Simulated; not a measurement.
# SrSe4S (built on the sites of a database entry of SrSO4): phonon inputs changed, part 2 of 2

Wanted: the effect of changed and faulty phonon settings on SrSe4S (built on the sites of a database entry of SrSO4).

DFT PBE, scalar-relativistic, plane waves, norm-conserving pseudopotentials.

So far. Step 2 (Linear response at the zone centre): Before it was imposed, the acoustic sum rule was missed by 5.0e-4 eV/Å². Small misses are needed for a sound result but don't prove that mesh and cutoff are converged. The lowest optical mode is imaginary, 128.7i cm⁻¹, so the energy falls along it.

The structure was built from a prototype and need not be the compound's stable phase.

**3. Test: looser force threshold**

The change under test: looser force threshold. Small displacements give small forces, which a loose threshold can swamp. Against the base run the input also has finite displacements, to which this key belongs, in place of linear response, in the unit cell and a cap on SCF iterations.

File input.yaml:

```yaml
crystal:
  lattice:
    - [0.0, 4.7595965469, 4.7595965469]
    - [4.7595965469, 0.0, 4.7595965469]
    - [4.7595965469, 4.7595965469, 0.0]
  atoms:
    - { symbol: Sr, position: [0.5, 0.5, 0.5] }
    - { symbol: S, position: [0.0, 0.0, 0.0] }
    - { symbol: Se, position: [0.8628027836, 0.8628027836, 0.8628027836] }
    - { symbol: Se, position: [0.4115916491, 0.8628027836, 0.8628027836] }
    - { symbol: Se, position: [0.8628027836, 0.4115916491, 0.8628027836] }
    - { symbol: Se, position: [0.8628027836, 0.8628027836, 0.4115916491] }
kpoints:
  mp_grid: { grid: [8, 8, 8] }
hamiltonian:
  xc: pbe
  pseudopotentials: { kind: nc }
scf:
  occupations: { method: methfessel_paxton, width: 0.2 }
  max_iter: 80
output:
  eigenvalues: true
phonons:
  method: fd
  supercell: [1, 1, 1]
  dr2_threshold: 0.0001
  amplitude: 0.002
```

The run is started by

```console
dft run input.yaml --threads 8 --pin off --max-ram 14336MiB --backend cpu --events-out ev --progress --plain --runs-dir out
```

Numbers of over 12 decimals in the logs are rounded to 6 here.

What it wrote:

```text
Warning: phonons.dr2_threshold = 1e-4 eV is looser than this run's default, which is 1e-7 eV or tighter. The error in the forces grows as the threshold's square root, so leave the key out unless less accurate forces are enough
[...]
Crystal: 6 atoms, lattice volume = 215.646 Å³
Basis set: ecut = 1170.089609 eV, 19603 PW (Γ), exchange–correlation on 160×160×160 points (8 copies of the dense FFT grid, shifted against one another)
Bands: 48, of which v1, the nominal top of the filled ones, is band 40 counted from 1 (39 counted from 0)
Symmetry: 24 space group operations
k-points: 29 of 512 (time reversal used)
[...]
SCF iter   1: F=—  HF=-14429.516336 eV  |F-HF|=—  |Δ(HF+E_count)|=         —  Δρ=3.62e-2  dr2=6.91e0  ethr=3.10e-3  ⟨swp⟩=7.4  Hψ=6092  notcnv=0
[...]
SCF iter   6: F=-14427.555051 eV  HF=-14427.555051 eV  |F-HF|=6.55e-7  |Δ(HF+E_count)|=   8.74e-6  S|Δr|=    0.00e0  Δρ=3.48e-5  dr2=1.88e-6  ethr=9.44e-8  ⟨swp⟩=12.1  Hψ=8527  notcnv=0
SCF 1 converged in 6 iterations: F = -14427.555051 eV  dr2 = 1.88e-6
Symmetry: 4 space group operations
k-points: 95 of 512 (time reversal used)
[...]
iter 1 solved again at ethr=7.44e-8 eV; its pass at ethr=3.10e-3 eV (dr2=5.95e-5 eV) is discarded
[...]
SCF iter   2: F=-14427.555032 eV  HF=-14427.555033 eV  |F-HF|=8.81e-7  |Δ(HF+E_count)|=   1.62e-6  S|Δr|=    0.00e0  Δρ=1.82e-5  dr2=1.24e-6  ethr=1.36e-8  ⟨swp⟩=7.0  Hψ=22402  notcnv=0
SCF 2 converged in 2 iterations: F = -14427.555032 eV  dr2 = 1.24e-6
[...]
SCF iter   1: F=—  HF=-14427.555058 eV  |F-HF|=—  |Δ(HF+E_count)|=         —  Δρ=7.19e-5  dr2=1.70e-5  ethr=5.98e-9  ⟨swp⟩=4.0  Hψ=20019  notcnv=0  defer=19
eigensolver tolerance schedule calibrated: the retry pair's looser diagonalisation under-reported the residual by θ = 0.72 (0.13/decade); ethr = c·dr2/N_el runs at the constant in force after the calibration composes with the one it found (an armed cap, an earlier calibration), c = 6.3e-2
[...]
SCF iter   2: F=-14427.555052 eV  HF=-14427.555055 eV  |F-HF|=3.40e-6  |Δ(HF+E_count)|=   3.24e-6  S|Δr|=    0.00e0  Δρ=4.13e-5  dr2=4.24e-6  ethr=5.98e-9  ⟨swp⟩=7.1  Hψ=22083  notcnv=0
SCF 3 converged in 2 iterations: F = -14427.555052 eV  dr2 = 4.24e-6
Symmetry: 2 space group operations
k-points: 150 of 512 (time reversal used)
[...]
SCF iter   2: F=-14427.555050 eV  HF=-14427.555050 eV  |F-HF|=1.42e-7  |Δ(HF+E_count)|=   1.91e-6  S|Δr|=    0.00e0  Δρ=1.59e-5  dr2=4.58e-7  ethr=1.15e-8  ⟨swp⟩=7.0  Hψ=36174  notcnv=0
SCF 4 converged in 2 iterations: F = -14427.555050 eV  dr2 = 4.58e-7
[...]
SCF iter   2: F=-14427.555051 eV  HF=-14427.555051 eV  |F-HF|=6.22e-7  |Δ(HF+E_count)|=   1.01e-6  S|Δr|=    0.00e0  Δρ=2.19e-5  dr2=1.03e-6  ethr=9.35e-9  ⟨swp⟩=7.0  Hψ=35969  notcnv=0
SCF 5 converged in 2 iterations: F = -14427.555051 eV  dr2 = 1.03e-6
WARN: the harmonic batch's force constants are those of the typed 0.002 Å and are not confirmed by those of another step (scf.occupations.method, Limitations): at a shorter step the SCFs' stop would leave too much of the work: a tighter phonons.dr2_threshold lets one be taken
SCF converged after 6 iterations
[...]
Free energy (F): -14427.555051 eV
[...]
Internal energy: -14427.548990 eV  (E = F + TS)
E sigma→0 (E₀):  -14427.553536 eV
Entropy (-TS):   -0.006061 eV (-1.010 meV/atom)
Fermi energy:    5.063471 eV
[...]
--- Forces (eV/Å), atoms counted from 1 ---
  atom   1  Sr     0.00000000    -0.00000000     0.00000000
  atom   2  S      0.00000000    -0.00000000    -0.00000000
  atom   3  Se    -0.00042431    -0.00042431    -0.00042431
  atom   4  Se    -0.00042431     0.00042431     0.00042431
  atom   5  Se     0.00042431    -0.00042431     0.00042431
  atom   6  Se     0.00042431     0.00042431    -0.00042431
  max |Σ_I F_I| component: 3.70e-16 eV/Å
--- Band table (eV; the first three rows and the last of 29) ---
  k-point 0: bands = [... 36 lower, 3.5992, 3.5992, 5.2738, 5.2738, 5.2738, 6.2345, 6.9497, 6.9497, ... 4 higher]
  k-point 1: bands = [... 36 lower, 3.5378, 3.7844, 5.0675, 5.0675, 5.2763, 6.4192, 7.0766, 7.1356, ... 4 higher]
  k-point 2: bands = [... 36 lower, 3.3419, 4.1275, 4.7208, 4.7208, 5.2825, 6.6328, 7.4425, 7.4425, ... 4 higher]
  k-point 28: bands = [... 36 lower, 3.3243, 4.0195, 4.0876, 4.1497, 6.3986, 6.7668, 7.4293, 7.9959, ... 4 higher]
--- Phonons: 4 displaced members + reference (amplitude 0.002 Å, Σ member SCF iterations 8) ---
  symmetry images taken by strict's conditions (phonons.symmetry_images: auto; settled by no image being taken that strict refuses)
  ASR residual: 1.098e0 → 0.000e0 eV/Å²; symmetrization residual: 2.180e-2 eV/Å²
  largest component of a force at the reference: 4.2e-4 eV/Å
  ASR residual per site (eV/Å²): 1.10e0 1.86e-2 1.52e-2 1.52e-2 1.52e-2 1.52e-2
[...]
density of states and harmonic sums: on the 11×11×11 q-mesh, interpolated from the force constants of a 1×1×1 supercell (no non-analytic term)
  largest difference from the sums on the solved wave vectors: F 1.14e-1 eV, S 1.13e-4 and C_V 8.58e-5 eV/K
  zero-point energy: 0.083537 eV/cell   skipped modes (ω ≤ 0): 504, of them read as no rigid motion or as one in doubt: 501 (8.980e0 modes/cell left out, lowest -134.32 cm⁻¹)   left out of the sums: 4.99e-1 of the cell's modes: C_V's classical limit lies that fraction below 3 k_B per atom; for a crystal, a wire or a layer, F and S can be off by more, and a phonons.interpolated_qmesh denser along its periods is the remedy for the sampling
```

Wall time 36 s (8 threads of AMD EPYC 9R45 (Zen 5), shared host); peak memory 4.9 GiB.

The run finished. A setting was moved off its sound value on purpose, so it serves as a test and not as the result.

The fault put into the input: a force threshold too loose for the displacement.

**4. Test: a typed displacement of 0.03 Å**

The change under test: a typed displacement of 0.03 Å. A short step drowns in force noise and a long one picks up anharmonic terms. Against the base run the input also has finite displacements, to which this key belongs, in place of linear response, in the unit cell.

Edit input.yaml of step 3 so:

```diff
@@ -19,3 +19,2 @@
   occupations: { method: methfessel_paxton, width: 0.2 }
-  max_iter: 80
 output:
@@ -25,3 +24,2 @@
   supercell: [1, 1, 1]
-  dr2_threshold: 0.0001
-  amplitude: 0.002
+  amplitude: 0.03
```

What it wrote:

```text
Engine: dft, x86_64-unknown-linux-gnu
Pseudopotentials: kind: nc
Pseudopotential: Sr, nc, valence charge 10, recommended cutoff 925.187132 eV (normal), Sr.nc.paw (PseudoDojo's, or run here from an input of PseudoDojo's: the run reads no file of this project's for it)
Pseudopotential: S, nc, valence charge 6, recommended cutoff 770 eV (normal), S.nc.paw (PseudoDojo's, or run here from an input of PseudoDojo's: the run reads no file of this project's for it)
Pseudopotential: Se, nc, valence charge 16, recommended cutoff 1170.089609 eV (normal), Se.nc.paw
Functional definition: PBE
  parameter kappa = 0.804
  parameter beta = 0.066725
  exchange = pbe_x(kappa = kappa, mu = beta*pi^2/3)
  correlation = pbe_c(beta = beta)
Crystal: 6 atoms, lattice volume = 215.646 Å³
Basis set: ecut = 1170.089609 eV, 19603 PW (Γ), exchange–correlation on 160×160×160 points (8 copies of the dense FFT grid, shifted against one another)
Bands: 48, of which v1, the nominal top of the filled ones, is band 40 counted from 1 (39 counted from 0)
Symmetry: 24 space group operations
k-points: 29 of 512 (time reversal used)
Non-local potential: Sr, projectors of the file, l = 0: 2, l = 1: 2, l = 2: 2
Non-local potential: S, projectors of the file, l = 0: 2, l = 1: 2, l = 2: 2
Non-local potential: Se, projectors of the file, l = 0: 2, l = 1: 2, l = 2: 2
Initial density: superposition of atomic densities (chi_scale 0.1, normalization cell, long waves kept (reshape's long-wave potential 0.01 eV rms))
Initial wavefunctions: pseudopotential atomic-orbital guess
Functional: x = pbe(κ = 0.804, μ = 0.219515), c = pbe(β = 0.066725)
SCF iter   1: F=—  HF=-14429.516336 eV  |F-HF|=—  |Δ(HF+E_count)|=         —  Δρ=3.62e-2  dr2=6.91e0  ethr=3.10e-3  ⟨swp⟩=7.4  Hψ=6092  notcnv=0
preconditioner: auto → LDOS  [metal: Δε(μ)=0.047 eV  Ē_g=7.262 eV  σ=0.200 eV  W_gap=0.20  n_scr=58 (ndim 8)  ℏωp=14.3 eV  f_vac=0.174  D(μ)=3.93/eV (n_scr^D=14)  β→1.0]
SCF iter   2: F=—  HF=-14427.690167 eV  |F-HF|=—  |Δ(HF+E_count)|=    1.83e0  S|Δr|=    0.00e0  Δρ=1.23e-2  dr2=6.71e-1  ethr=3.10e-3  ⟨swp⟩=5.2  Hψ=2791  notcnv=0  defer=55
SCF iter   3: F=—  HF=-14427.562754 eV  |F-HF|=—  |Δ(HF+E_count)|=   1.27e-1  S|Δr|=    0.00e0  Δρ=3.14e-3  dr2=3.82e-2  ethr=8.39e-4  ⟨swp⟩=3.3  Hψ=2054  notcnv=0  defer=65
SCF iter   4: F=—  HF=-14427.554471 eV  |F-HF|=—  |Δ(HF+E_count)|=   8.28e-3  S|Δr|=    0.00e0  Δρ=8.85e-4  dr2=1.46e-3  ethr=4.78e-5  ⟨swp⟩=2.0  Hψ=1917  notcnv=0  defer=65
SCF iter   5: F=—  HF=-14427.554400 eV  |F-HF|=—  |Δ(HF+E_count)|=   7.18e-5  S|Δr|=    0.00e0  Δρ=1.38e-4  dr2=6.76e-5  ethr=1.82e-6  ⟨swp⟩=2.2  Hψ=1997  notcnv=0  defer=65
SCF iter   6: F=—  HF=-14427.554440 eV  |F-HF|=—  |Δ(HF+E_count)|=   4.02e-5  S|Δr|=    0.00e0  Δρ=3.15e-5  dr2=1.30e-6  ethr=8.45e-8  ⟨swp⟩=3.1  Hψ=2731  notcnv=0  defer=65
SCF iter   7: F=—  HF=-14427.555051 eV  |F-HF|=—  |Δ(HF+E_count)|=   6.12e-4  S|Δr|=    0.00e0  Δρ=6.70e-6  dr2=1.34e-7  ethr=1.63e-9  ⟨swp⟩=2.4  Hψ=2311  notcnv=0  defer=65
SCF iter   8: F=—  HF=-14427.555051 eV  |F-HF|=—  |Δ(HF+E_count)|=   3.48e-8  S|Δr|=    0.00e0  Δρ=1.25e-6  dr2=2.74e-9  ethr=1.68e-10  ⟨swp⟩=2.0  Hψ=1912  notcnv=0  defer=65
SCF iter   9: F=-14427.555051 eV  HF=-14427.555051 eV  |F-HF|=6.18e-11  |Δ(HF+E_count)|=  1.38e-10  S|Δr|=    0.00e0  Δρ=2.66e-7  dr2=1.28e-10  ethr=1.25e-12  ⟨swp⟩=18.3  Hψ=8651  notcnv=0
SCF 1 converged in 9 iterations: F = -14427.555051 eV  dr2 = 1.28e-10
Symmetry: 4 space group operations
k-points: 95 of 512 (time reversal used)
[...]
SCF 2 converged in 8 iterations: F = -14427.550865 eV  dr2 = 2.33e-11
[...]
SCF 3 converged in 7 iterations: F = -14427.555481 eV  dr2 = 7.10e-11
Symmetry: 2 space group operations
k-points: 150 of 512 (time reversal used)
[...]
SCF 4 converged in 8 iterations: F = -14427.554809 eV  dr2 = 1.28e-11
[...]
```

The job ended after 49 s (8 threads; peak memory 4.9 GiB).

The run was cut off at its time limit.

**5. Results**

```yaml
highest_optical_mode_at_the_zone_centre_no_lo_to_term_base: 300 cm⁻¹
lowest_optical_zone_centre_mode_base: -129 cm⁻¹
```

In words: With finite displacements and looser force threshold in place of linear response, the modes at Γ move by up to 4.4 cm⁻¹, and the result is not to be trusted. With a typed displacement of 0.03 Å the run was stopped at its time limit after 49 s, which says nothing on the setting. The base run itself has imaginary modes: it ran to its end, but the structure is not a minimum. With no gap, or one that is small against the smearing, the frequencies hang on the k mesh and the smearing, most of all near Kohn anomalies. A semilocal functional can close a gap that the real compound would have, so the metallic treatment may be an artefact of the level. The starting cell was built on a prototype and not taken from a measurement, so the phase need not exist. These are harmonic frequencies at zero temperature: anharmonic shifts, linewidths and thermal expansion are left out.

[Logs are printed without paths, hosts, clocks, repeated set-up lines and the standing remarks that a program may print on its own settings, such as how far it seeks lower states.]

[Hosts, paths, dates, database ids (printed as entryN), source tags and the programs' standing remarks are cut or masked in the printed files.]
